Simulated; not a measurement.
# Hybrid functionals on glassy Ba4.1Hf30.6O65.3 (121 atoms), part 4 of 4

What does exact exchange change in glassy Ba4.1Hf30.6O65.3 (121 atoms)?

Kohn-Sham DFT, PBE, PAW (set soft_2), plane waves.

The cell: 5 Ba, 37 Hf and 79 O. The quench rate of 20 K/ps is orders of magnitude faster than experiment. The starting topology of bonds comes from the classical model. Sampling is at Γ alone, for a cell whose shortest periodic width is 12 Å. The levels lack spin–orbit coupling.

So far. Step 8 (Functional B3LYP): Forces differ from the reference by 70 meV/Å r.m.s., 11 % of their size; the gap by +1.8 eV. It took 1.9 min and 23 cycles; the reference's time can't be set against it, since the two runs asked for unlike analyses. Step 9 (Another try, on a changed input): The fault in the input: a radius in the wrong unit (support_functions.accuracy = "low" and support_functions.radius = "4 eV"). The fix is to give the radius as a length.

### Step 11. The reference in detail

With the settings judged, the reference run is read for its physics.

Length of the force by element:

| element | coordination | atoms | mean length of the force (eV/Å) | spread | least | most |
| --- | --- | --- | --- | --- | --- | --- |
| Ba | all | 5 | 1.12 | 0.367 | 0.692 | 1.73 |
| Hf | all | 37 | 1.39 | 0.666 | 0.257 | 3.46 |
| O | all | 79 | 0.782 | 0.333 | 0.115 | 2.13 |

Löwdin charges by element (they lack the spilled electrons, 0.042 e an atom on average):

| element | coordination | atoms | mean charge (e) | spread | least | most |
| --- | --- | --- | --- | --- | --- | --- |
| Ba | all | 5 | 1.81 | 0.0077 | 1.80 | 1.82 |
| Hf | all | 37 | 1.42 | 0.0577 | 1.30 | 1.54 |
| O | all | 79 | -0.715 | 0.0509 | -0.887 | -0.629 |

Density of states as counts of states in windows of 1 eV (from the Fermi level), total and the larger projections:

| from (eV) | to (eV) | total | O p | Hf d | Hf f |
| --- | --- | --- | --- | --- | --- |
| -14 | -13 | 0.0 | 0.0 | 0.0 | 0.0 |
| -13 | -12 | 0.4 | 0.0 | 0.0 | 0.4 |
| -12 | -11 | 162.1 | 0.7 | 0.2 | 150.6 |
| -11 | -10 | 370.3 | 1.8 | 0.4 | 349.4 |
| -10 | -9 | 15.2 | 0.1 | 0.0 | 15.0 |
| -9 | -6 | 0.0 | 0.0 | 0.0 | 0.0 |
| -6 | -5 | 16.4 | 11.4 | 3.5 | 0.1 |
| -5 | -4 | 75.1 | 53.0 | 17.1 | 0.2 |
| -4 | -3 | 101.9 | 76.9 | 19.6 | 0.3 |
| -3 | -2 | 100.7 | 82.9 | 12.5 | 0.4 |
| -2 | -1 | 113.3 | 101.1 | 7.8 | 0.4 |
| -1 | 0 | 64.6 | 59.9 | 2.9 | 0.2 |
| 0 | 1 | 1.9 | 1.8 | 0.1 | 0.0 |
| 1 | 3 | 0.0 | 0.0 | 0.0 | 0.0 |
| 3 | 4 | 25.5 | 2.7 | 19.0 | 0.0 |
| 4 | 5 | 75.2 | 8.7 | 57.7 | 0.0 |

The curve was stored every 0.100 eV, coarse against its broadening of 0.08 eV, so these counts are rough.

With fixed occupations the program's Fermi level is the highest filled level; weight inside the gap is the broadening of levels at its edges.

Between -26 and -14 eV lie 166 more states.

The stored curve holds about 1188 of the 1486 electrons; the rest, give or take the few that broadening carries across the Fermi level, lie in deeper levels below its range.

The levels nearest the highest filled one (over half full), pooled over k-points and spins:

| level less the highest filled one (eV) | occupation |
| --- | --- |
| -0.311 | 2 |
| -0.234 | 2 |
| -0.202 | 2 |
| -0.132 | 2 |
| -0.0989 | 2 |
| 0 | 2 |
| 3.23 | 0 |
| 3.24 | 0 |
| 3.44 | 0 |
| 3.51 | 0 |
| 3.57 | 0 |
| 3.60 | 0 |

Electrostatic potential energy in the ac plane at fractional y = 0.112, with atoms of Ba and Hf and O within 0.2 Å of it. With pseudopotentials it is smooth inside the atoms' cores, unlike the true potential.

Values in eV, 13 rows by 16 columns, each cell a mean:
```
 13  -5 -26 -23   4 -20  -2  14  14  17  17  17  15  14  13  16
 -8   7  -7  -2  12  14  16  17  16  13  11   9  -2   6   2   3
 15  17  16  15  14  14  14  16  12 -10 -20   1  13  11   9  13
 17  18  17  12   3   4  11  15  11 -10 -19   2  15  16  13  17
 12   5  14   2 -23 -20   5  14  15  13  12  15  17  15   6   4
 -2  14  16   8 -10  -7   9  15  17  17  16  17  17  10 -18 -26
  7  16  17  15  10   4  14  16  16  12   7  11  -7  -3  -3 -11
 16  16  15  16  -1 -23   9  15  12   7   4   9  -5   1  14  14
 14   1  -6   5  14  12  13  15  16  15  14  15  16  15  13  16
  9 -20 -28 -13  12  16  17  17  17  17  16  14  12   6 -23   2
 13  -3 -12   2  14  17  18  17  17  16  13  -6 -18  -2   2  14
 16  14  12  14  16  17  15  13  10 -20  -3 -14 -25  -7  15  18
 16   8  -6   0  13   4   9   8  10   3  12  10   5  12  17  18
```
Columns run along a (11.8 Å; values clipped at the 3rd and 97th percentile), rows up along c (11.8 Å). Atoms in or near the plane, at fractional coordinates: Ba at (0.14, 0.25), Hf at (0.77, 0.13), Hf at (0.17, 0.95), O at (0.32, 0.42), O at (0.35, 0.97), O at (0.80, 0.46), O at (0.60, 0.09), O at (0.90, 0.25).

Valence density in the ac plane at fractional y = 0.112, with atoms of Ba and Hf and O within 0.2 Å of it. It is the smooth field of the valence electrons, not physical close to the nuclei.

Ten steps, logarithmic in the rise over the least value, from '0' (0 e/Å³) to '9' (26 e/Å³), each cell a mean:
```
001489963357642000000000000000000
322489963245531000000001222111112
542245531112110000000012443222224
432111100000000000012222343222223
110000000000000001146752111111111
000000000000000001258873100011100
000000001121000000146652000122210
012221013333200000012210000133210
123431123333210000001110000122332
322321123333210000000100000014676
411100012222100000000000001125898
310000000111100000000000133324676
100000001344310001222211356532222
000000002466420012332221356531000
000000001355310012221110122210000
001222110122100000100000000011100
012333321000000000000000000124421
113322331000000000000000000246652
013333321000000000000001222246642
001233210000000000011113676423320
000011000000000001344325899621000
000000000000000012566424787410000
000011100011110112455311233111000
000246531235431111122100000011000
```
Columns run along a (11.8 Å), rows up along c (11.8 Å). Atoms in or near the plane, at fractional coordinates: Ba at (0.14, 0.25), Hf at (0.77, 0.13), Hf at (0.17, 0.95), O at (0.32, 0.42), O at (0.35, 0.97), O at (0.80, 0.46), O at (0.60, 0.09), O at (0.90, 0.25).

Mean Löwdin charges: Ba +1.81, Hf +1.42, O -0.72 e (they miss 0.34 % of the electrons, so they add up to more than the cell's charge). The largest share in the top eV of filled states is O p (94 % of the projected weight), and in the lowest eV of empty states Hf d (81 % of the projected weight).

### Step 12. Local order

These statistics describe the geometry on which the runs were made.

Density 8.55 g/cm³, 13.73 Å³ an atom.

g(r), total and by pair (bins of 0.2 Å):

| r (Å) | total | O-O | O-Hf | O-Ba | Hf-Hf | Hf-Ba | Ba-Ba |
| --- | --- | --- | --- | --- | --- | --- | --- |
| 1.90 | 0.14 | 0.00 | 0.35 | 0.00 | 0.00 | 0.00 | 0.00 |
| 2.10 | 3.57 | 0.00 | 8.93 | 0.00 | 0.00 | 0.00 | 0.00 |
| 2.30 | 0.62 | 0.00 | 1.55 | 0.00 | 0.00 | 0.00 | 0.00 |
| 2.50 | 0.35 | 0.58 | 0.19 | 0.54 | 0.00 | 0.00 | 0.00 |
| 2.70 | 1.11 | 2.17 | 0.13 | 2.54 | 0.00 | 0.00 | 0.00 |
| 2.90 | 1.44 | 2.80 | 0.19 | 2.83 | 0.11 | 0.00 | 0.00 |
| 3.10 | 1.07 | 1.99 | 0.14 | 2.06 | 0.59 | 0.00 | 0.00 |
| 3.30 | 1.03 | 1.54 | 0.23 | 0.61 | 2.49 | 0.31 | 0.00 |
| 3.50 | 0.75 | 0.64 | 0.66 | 0.68 | 1.42 | 1.76 | 0.00 |
| 3.70 | 1.00 | 0.45 | 1.00 | 0.63 | 2.89 | 4.21 | 0.00 |
| 3.90 | 0.94 | 0.41 | 1.08 | 0.43 | 2.60 | 2.59 | 0.00 |
| 4.10 | 1.11 | 0.99 | 1.10 | 1.19 | 1.28 | 2.53 | 0.00 |
| 4.30 | 0.92 | 0.82 | 1.11 | 0.73 | 0.58 | 1.18 | 0.00 |
| 4.50 | 0.86 | 0.54 | 1.33 | 0.91 | 0.24 | 0.72 | 2.70 |
| 4.70 | 0.99 | 0.76 | 1.46 | 0.68 | 0.35 | 0.49 | 0.00 |
| 4.90 | 1.10 | 1.04 | 1.31 | 1.58 | 0.36 | 0.44 | 4.40 |
| 5.10 | 1.02 | 1.09 | 1.13 | 0.90 | 0.48 | 0.56 | 2.06 |
| 5.30 | 1.19 | 1.48 | 0.92 | 1.67 | 0.92 | 0.51 | 0.00 |
| 5.50 | 1.00 | 1.30 | 0.71 | 1.39 | 0.76 | 0.58 | 0.00 |
| 5.70 | 1.07 | 1.27 | 0.83 | 1.13 | 1.25 | 0.99 | 0.00 |

Bonds by pair of elements; cutoffs follow the first minimum of g(r), held within bounds set by covalent radii, and pairs that aren't listed don't count as bonded:

| pair A-B | cutoff (Å) | bonds | mean length (Å) | spread (Å) | shortest (Å) | B about A | A about B |
| --- | --- | --- | --- | --- | --- | --- | --- |
| O-Hf | 2.82 | 226 | 2.15 | 0.126 | 1.98 | 2.86 | 6.11 |
| O-Ba | 3.29 | 40 | 2.89 | 0.203 | 2.47 | 0.506 | 8 |

The cutoff for O-Ba falls short of the minimum of g(r), so counts run low and odd coordinations can be artefacts.

How many atoms have how many bonded neighbours:

| element | mean | 2 | 3 | 4 | 5 | 6 | 7 | 8 | 9 | 10 |
| --- | --- | --- | --- | --- | --- | --- | --- | --- | --- | --- |
| Ba | 8 | 0 | 0 | 0 | 1 | 0 | 0 | 2 | 1 | 1 |
| Hf | 6.11 | 0 | 0 | 0 | 2 | 29 | 6 | 0 | 0 | 0 |
| O | 3.37 | 2 | 47 | 29 | 1 | 0 | 0 | 0 | 0 | 0 |

For some of the pairs, g(r) has its first main peak near 2.9 Å (O-O), 2.1 Å (O-Hf), 2.8 Å (O-Ba) and 3.7 Å (Hf-Ba).

The surroundings of Hf7, which bears the longest force, nearest first, numbered as they follow in the input and with coordinates relative to it.

| atom | x | y | z | distance (Å) | bonds | Löwdin charge (e) | Fx | Fy | Fz (eV/Å) |
| --- | --- | --- | --- | --- | --- | --- | --- | --- | --- |
| Hf7 | 0.00 | 0.00 | 0.00 | 0.00 | 6 | 1.41 | 2.28 | -1.45 | 2.17 |
| O117 | 0.41 | 0.96 | 1.71 | 2.00 | 3 | -0.68 | 0.02 | 0.59 | 0.35 |
| O71 | -0.88 | -0.38 | -1.83 | 2.07 | 3 | -0.65 | 0.20 | 0.59 | -0.06 |
| O74 | 0.29 | -1.79 | 1.02 | 2.08 | 3 | -0.74 | -0.33 | 0.23 | 0.55 |
| O54 | -2.14 | 0.03 | 0.36 | 2.17 | 4 | -0.76 | -0.55 | 0.61 | 0.11 |
| O47 | -0.39 | 1.98 | -0.79 | 2.17 | 3 | -0.71 | -0.82 | 0.65 | -0.28 |
| O98 | 2.10 | -0.45 | -0.59 | 2.23 | 4 | -0.74 | 0.04 | 0.71 | 0.23 |
| Hf36 | -2.29 | 1.16 | -1.49 | 2.97 | 6 | 1.39 | 0.70 | -0.21 | -1.30 |
| O86 | 2.44 | 2.53 | -0.42 | 3.54 | 3 | -0.68 | -0.09 | 0.07 | 0.00 |
| Hf21 | -3.13 | -1.68 | 1.05 | 3.71 | 6 | 1.44 | 0.03 | -1.42 | -0.02 |

The column of bonds counts only the pairs O-Hf within 2.82 Å, O-Ba within 3.29 Å; other neighbours, such as metal atoms beside each other in a compound, aren't counted, and periodic images can show an atom twice.

### Step 13. Outcome

| Quantity | Value |
| --- | --- |
| free energy per atom | -5425.3030 eV/atom |
| pressure | -2.896 GPa |
| r.m.s. force component | 0.6479 eV/Å |
| gap (highest filled to lowest empty level) | 3.232 eV |
| wall time of the 7 DFT runs | 6.2 min |

In order of size, the gap is 3.08 eV (LDA), 3.15 eV (PBEsol), 3.23 eV (PBE), 3.65 eV (r2SCAN), 4.70 eV (HSE06), 5.03 eV (B3LYP) and 5.46 eV (PBE0). Among the changes of functional, dispersion, potentials or spin set against this reference, functional LDA moves the forces most, by 141 meV/Å r.m.s. (22 %). The gap changes by +1.47 eV with HSE06.

Between filled and empty levels lie 3.23 eV (at Γ alone); a semilocal functional tends to put such gaps too low. In a disordered cell it changes from sample to sample, and tail or defect levels can set it.

**Limits.** The force components of 0.65 eV/Å r.m.s. come partly from thermal motion and partly from the difference between the classical potential and DFT. The pressure of -2.9 GPa is that of one thermal frame, in which the classical model's bond lengths enter as well as the volume, without the kinetic term.

Against the measurements quoted at the start:

| quantity | measured | this cell | difference | method of the measurement |
| --- | --- | --- | --- | --- |
| nearest Hf–O distance | 2.08 Å | 2.12 Å | +1.9 % | EXAFS fit |

The cell differs from the measured distances by up to 1.9 %. Distances of this cell are positions of the first main peak of g(r), or bond means where the peak is narrow; means over all bonds within a cutoff lie farther out for broad shells. The network comes from the model that made the cell; DFT did not move the atoms, so distances and counts test that model.

Wall times in the study that this comes from, which may hold more runs than are used here (SCF and DOS, Ba5Hf37O79, 121 atoms, k-mesh 1×1×1), all on 1 × NVIDIA H100 80GB HBM3 with 6 threads of AMD EPYC 7R13 (Zen 3), shared host:

| level | cutoff | wall time |
| --- | --- | --- |
| PBE | 420 eV | 5.5 s |
| HSE06 | 420 eV | 2.1 min |
| r2SCAN | 500 eV | 6.5 s |
| LDA | 420 eV | 4.5 s |
| PBE0 | 420 eV | 1.9 min |
| PBEsol | 420 eV | 4.6 s |
| B3LYP | 420 eV | 1.9 min |

[Logs are printed without paths, hosts, clocks, repeated set-up lines and the standing remarks that a program may print on its own settings, such as how far it seeks lower states.]

[Hosts, paths, dates, database ids (printed as entryN), source tags and the programs' standing remarks are cut or masked in the printed files.]
